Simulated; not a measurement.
# Simulated STM of Pd(100)-p(2x2)-Ge surface alloy, part 3 of 3

Aim: Tersoff-Hamann images and vacuum spectra of Pd(100)-p(2x2)-Ge surface alloy.

Plane-wave DFT, PBE, built-in PAW (the session's first sound run).

So far, work function, upper face (eV): step 2 (relaxing the slab) 4.92; step 3 (band densities for the images) 4.94.

## Step 4: A changed input

Level of this step: plane-wave DFT, PBE, built-in PAW; Tersoff-Hamann images.

A run with a changed input: it repeats the earlier run that gave the images with kpoints.mp_grid.grid from [12, 12, 1] to [3, 3, 1]; its output block differs too.

input.yaml reads:

```yaml
crystal:
  lattice:
    - [5.5012907576, 0.0, 0.0]
    - [0.0, 5.5012907576, 0.0]
    - [0.0, 0.0, 23.135]
  atoms:
    - { symbol: Pd, position: [0.25, 0.25, 0.3674086881] }
    - { symbol: Pd, position: [0.25, 0.75, 0.3674086881] }
    - { symbol: Pd, position: [0.75, 0.25, 0.3674086881] }
    - { symbol: Pd, position: [0.75, 0.75, 0.3674086881] }
    - { symbol: Pd, position: [0.0, 0.0, 0.4514804409] }
    - { symbol: Pd, position: [0.0, 0.5, 0.4514804409] }
    - { symbol: Pd, position: [0.5, 0.0, 0.4514804409] }
    - { symbol: Pd, position: [0.5, 0.5, 0.4514804409] }
    - { symbol: Pd, position: [0.2497531529, 0.2497531529, 0.5393964876] }
    - { symbol: Pd, position: [0.2497531529, 0.7502468471, 0.5393964876] }
    - { symbol: Pd, position: [0.7502468471, 0.2497531529, 0.5393964876] }
    - { symbol: Pd, position: [0.7502468471, 0.7502468471, 0.5393964876] }
    - { symbol: Pd, position: [0.0, 0.0, 0.6271960125] }
    - { symbol: Pd, position: [0.0, 0.5, 0.6257696714] }
    - { symbol: Pd, position: [0.5, 0.0, 0.6257696714] }
    - { symbol: Ge, position: [0.5, 0.5, 0.6143505618] }
kpoints:
  mp_grid: { grid: [3, 3, 1] }
hamiltonian:
  xc: pbe
scf:
  occupations: { method: fermi_dirac, width: 0.05 }
  convergence: { dr2_threshold: 1.0e-09 }
  n_extra_bands: 31
efield:
  axis: 3
  dipole_correction: true
  ramp_position: 0.97
  ramp_width: 0.06
output:
  band_densities: [{ e_range: [-1.0, 0] }, { e_range: [0, 1.0] }]
  write_potential: true
  write_density: true
  volumetric_format: npy
```

The run is started by

```
> dft run input.yaml --threads 4 --pin off --max-ram 6144MiB --backend cpu --events-out ev --progress --plain --runs-dir out
```

Numbers of over 12 decimals in the logs are rounded to 6 here.

The log of the run:

```text
[...]
Crystal: 16 atoms, lattice volume = 700.162 Å³
Basis set: ecut = 420 eV, 13609 PW (Γ)
Bands: 173, of which v1, the nominal top of the filled ones, is band 142 counted from 1 (141 counted from 0)
Symmetry: 8 space group operations
[...]
k-points: 3 of 9
[...]
SCF iter   1: F=—  HF=-108884.124885 eV  |F-HF|=—  |Δ(HF+E_count)|=         —  Δρ=1.20e-2  dr2=8.63e0  ethr=1.77e-3  p=0.098 e·Å  D=2.53e-2 V/Å  ΔV_dip=-0.59 eV  dr2_dipole=2.84e0  V_vac-E_F(+/−)=4.44/5.02 eV  ⟨swp⟩=8.0  Hψ=2265  notcnv=0  defer=15
[...]
SCF iter  17: F=-108883.957077 eV  HF=-108883.957077 eV  |F-HF|=1.46e-10  |Δ(HF+E_count)|=  1.75e-10  Δρ=1.32e-7  dr2=3.22e-10  ethr=1.00e-12  p=0.037 e·Å  D=9.57e-3 V/Å  ΔV_dip=-0.22 eV  dr2_dipole=2.16e-11  V_vac-E_F(+/−)=4.92/5.14 eV  ⟨swp⟩=15.7  Hψ=1946  notcnv=0
SCF 1 converged in 17 iterations: F = -108883.957077 eV  dr2 = 3.22e-10
[...]
SCF converged after 17 iterations
Free energy (F): -108883.957077 eV
[...]
Internal energy: -108883.669756 eV  (E = F + TS)
E sigma→0 (E₀):  -108883.813416 eV
Entropy (-TS):   -0.287321 eV (-17.958 meV/atom)
Fermi energy:    3.236153 eV
Dipole field:    D = 0.009569 V/Å  (p = 0.037026 e·Å, saw-weighted, corrected)
Work function:   Φ+ = 4.9217 eV   Φ− = 5.1431 eV
[...]
--- Band table (eV) ---
  k-point 0: bands = [... 138 lower, 3.3034, 3.3034, 3.4173, 3.5437, 3.7009, 3.8113, 3.8113, 3.8803, ... 27 higher]
  k-point 1: bands = [... 138 lower, 3.1166, 3.1686, 3.1696, 3.2133, 3.2526, 3.3333, 3.3739, 4.0331, ... 27 higher]
  k-point 2: bands = [... 138 lower, 2.8603, 2.8964, 3.0272, 3.1179, 3.1657, 3.2626, 3.2639, 3.7621, ... 27 higher]
--- Band densities, each state counted as filled ---
  window                                       electrons  max residual (eV)  cut levels
  e_range: [-1, 0]                             38.000000             1.1e-6           0
  e_range: [0, 1]                              10.222222             3.9e-4           0
```

Wall time 9.8 s (4 threads of Intel Xeon 6975P-C (Granite Rapids), shared host); peak memory 1.8 GiB; 37 s of CPU time.

| quantity | this run | earlier run | difference |
| --- | --- | --- | --- |
| work function, upper face (eV) | 4.922 | 4.942 | -0.020 |
| work function, lower face (eV) | 5.143 | 5.131 | 0.012 |
| dipole along the normal (e·Å) | 0.03703 | 0.03171 | 0.0053 |
| decay constant at -1 V (Å⁻¹) | 1.255 | 1.250 | 0.0052 |
| corrugation at -1 V, setpoint from 3 Å (Å) | 0.6352 | 0.6354 | -2.2e-4 |
| decay constant at +1 V (Å⁻¹) | 1.131 | 1.109 | 0.023 |
| corrugation at +1 V, setpoint from 3 Å (Å) | 0.3681 | 0.1803 | 0.19 |

What moves beyond 0.01 in its unit (for the dipole 0.5 % and 5e-5 e·Å, for corrugations under 0.1 Å a tenth of their size): dipole along the normal (+0.00532 e·Å), corrugation at +1 V, setpoint from 3 Å (+0.188 Å), decay constant at +1 V (+0.0226 Å⁻¹), work function, upper face (-0.0199 eV) and work function, lower face (+0.0119 eV).

The change shows in the results, which are not taken further.

## Step 5: Varying the input

This step: plane-wave DFT, PBE, built-in PAW; Tersoff-Hamann images, but for the change named below.

Another changed input: it repeats the earlier run that gave the images with crystal.symmetry to detect: false and magnetization to spin_polarized: true; its output block differs too.

input.yaml, the sections that differ from step 4:

```yaml
crystal:
  lattice:
    - [5.5012907576, 0.0, 0.0]
    - [0.0, 5.5012907576, 0.0]
    - [0.0, 0.0, 23.135]
  atoms:
    - { symbol: Pd, position: [0.25, 0.25, 0.3674086881], spin: -0.5 }
    - { symbol: Pd, position: [0.25, 0.75, 0.3674086881], spin: -0.5 }
    - { symbol: Pd, position: [0.75, 0.25, 0.3674086881], spin: 0.5 }
    - { symbol: Pd, position: [0.75, 0.75, 0.3674086881], spin: 0.5 }
    - { symbol: Pd, position: [0.0, 0.0, 0.4514804409], spin: 4.0 }
    - { symbol: Pd, position: [0.0, 0.5, 0.4514804409], spin: -4.0 }
    - { symbol: Pd, position: [0.5, 0.0, 0.4514804409], spin: -0.5 }
    - { symbol: Pd, position: [0.5, 0.5, 0.4514804409], spin: 1.0 }
    - { symbol: Pd, position: [0.2497531529, 0.2497531529, 0.5393964876], spin: -2.0 }
    - { symbol: Pd, position: [0.2497531529, 0.7502468471, 0.5393964876], spin: 2.0 }
    - { symbol: Pd, position: [0.7502468471, 0.2497531529, 0.5393964876], spin: -1.0 }
    - { symbol: Pd, position: [0.7502468471, 0.7502468471, 0.5393964876], spin: -1.0 }
    - { symbol: Pd, position: [0.0, 0.0, 0.6271960125], spin: 4.0 }
    - { symbol: Pd, position: [0.0, 0.5, 0.6257696714], spin: 2.0 }
    - { symbol: Pd, position: [0.5, 0.0, 0.6257696714], spin: -2.0 }
    - { symbol: Ge, position: [0.5, 0.5, 0.6143505618], spin: -1.0 }
  symmetry: { detect: false }
kpoints:
  mp_grid: { grid: [12, 12, 1] }
magnetization:
  spin_polarized: true
# hamiltonian, scf, efield, output: as in step 4
```

The log of the run:

```text
Warning: the band count 173 (scf.n_extra_bands) hosts the net moment |M| = 1.5000 μB (N_el = 284) but caps the reachable moment at 2·n_bands − N_el = 62.0000 μB, below the 187 bands that the automatic rule leaves for it — a moment growing past the seed, or the majority channel's smearing tail, pins there with fewer empty majority states than that count leaves; raise or omit scf.n_extra_bands unless the cap is intended
scf.n_extra_bands = 31 over 142 filled bands (N_el = 284.0): the run solves 173 bands
Engine: dft, x86_64-unknown-linux-gnu
Pseudopotentials: kind: paw
Pseudopotential: Pd, paw, valence charge 18, recommended cutoff 420 eV (normal), Pd.paw
Pseudopotential: Ge, paw, valence charge 14, recommended cutoff 420 eV (normal), Ge.paw
Functional definition: PBE
  parameter kappa = 0.804
  parameter beta = 0.066725
  exchange = pbe_x(kappa = kappa, mu = beta*pi^2/3)
  correlation = pbe_c(beta = beta)
name one with --spill-dir DIR, on a local disk that has 1.13 GiB free on top of a fifth of its size, which is kept free (a 1 TiB disk: 205.93 GiB free)
with nothing else changed it takes a maximum of at least 6.44 GiB, with nothing to spare, and 7.09 GiB leaves up to a tenth: --max-ram 7.09GiB where that set the maximum, else more of the term that did, and with no share typed, where 7.09 GiB is over 0.88 of the host's memory or its container's limit, a share of 0.88 or more that holds the maximum too (--max-ram-frac F), where one does; The budget is ten elevenths of [...]
```

Elapsed: 0.91 s, on 4 threads; peak memory 0.32 GiB.

The program refused the input before any cycle.

## Step 6: Summary of results

```
work function                                                         : 4.94 eV
filled states, sample bias -0.3 V, setpoint the mean density at 3 Å   : corrugation 0.42 Å, highest over Pd
filled states, sample bias -0.3 V, setpoint the mean density at 4.5 Å : corrugation 0.29 Å, highest over Pd
filled states, sample bias -1 V, setpoint the mean density at 3 Å     : corrugation 0.64 Å, highest over Pd
filled states, sample bias -1 V, setpoint the mean density at 4.5 Å   : corrugation 0.45 Å, highest over Pd
filled states, sample bias -2 V, setpoint the mean density at 3 Å     : corrugation 0.46 Å, highest over Pd
filled states, sample bias -2 V, setpoint the mean density at 4.5 Å   : corrugation 0.33 Å, highest over Pd
empty states, sample bias +0.3 V, setpoint the mean density at 3 Å    : corrugation 0.35 Å, highest over Pd
empty states, sample bias +0.3 V, setpoint the mean density at 4.5 Å  : corrugation 0.25 Å, highest over Pd
empty states, sample bias +1 V, setpoint the mean density at 3 Å      : corrugation 0.18 Å, highest over Pd
empty states, sample bias +1 V, setpoint the mean density at 4.5 Å    : corrugation 0.13 Å, highest over Pd
empty states, sample bias +2 V, setpoint the mean density at 3 Å      : corrugation 0.26 Å, highest over Pd
empty states, sample bias +2 V, setpoint the mean density at 4.5 Å    : corrugation 0.21 Å, highest over Pd
```

What this shows: The bright spots lie over Pd in the filled states and over Pd in the empty states, with corrugations from 0.13 to 0.64 Å. Between 3 and 5 Å the density falls as exp(−2κz) with κ from 1.01 to 1.27 Å⁻¹, so the current drops by a factor of 7.5 to 13 per ångström. The Tersoff-Hamann model takes an s-wave tip and leaves out forces between tip and sample. The in-plane cell was held at the value typed in, not relaxed. Spin-orbit coupling is left out, which matters for the bands of elements this heavy.

[Logs are printed without paths, hosts, clocks, repeated set-up lines and the standing remarks that a program may print on its own settings, such as how far it seeks lower states.]

[Hosts, paths, dates, database ids (printed as entryN), source tags and the programs' standing remarks are cut or masked in the printed files.]
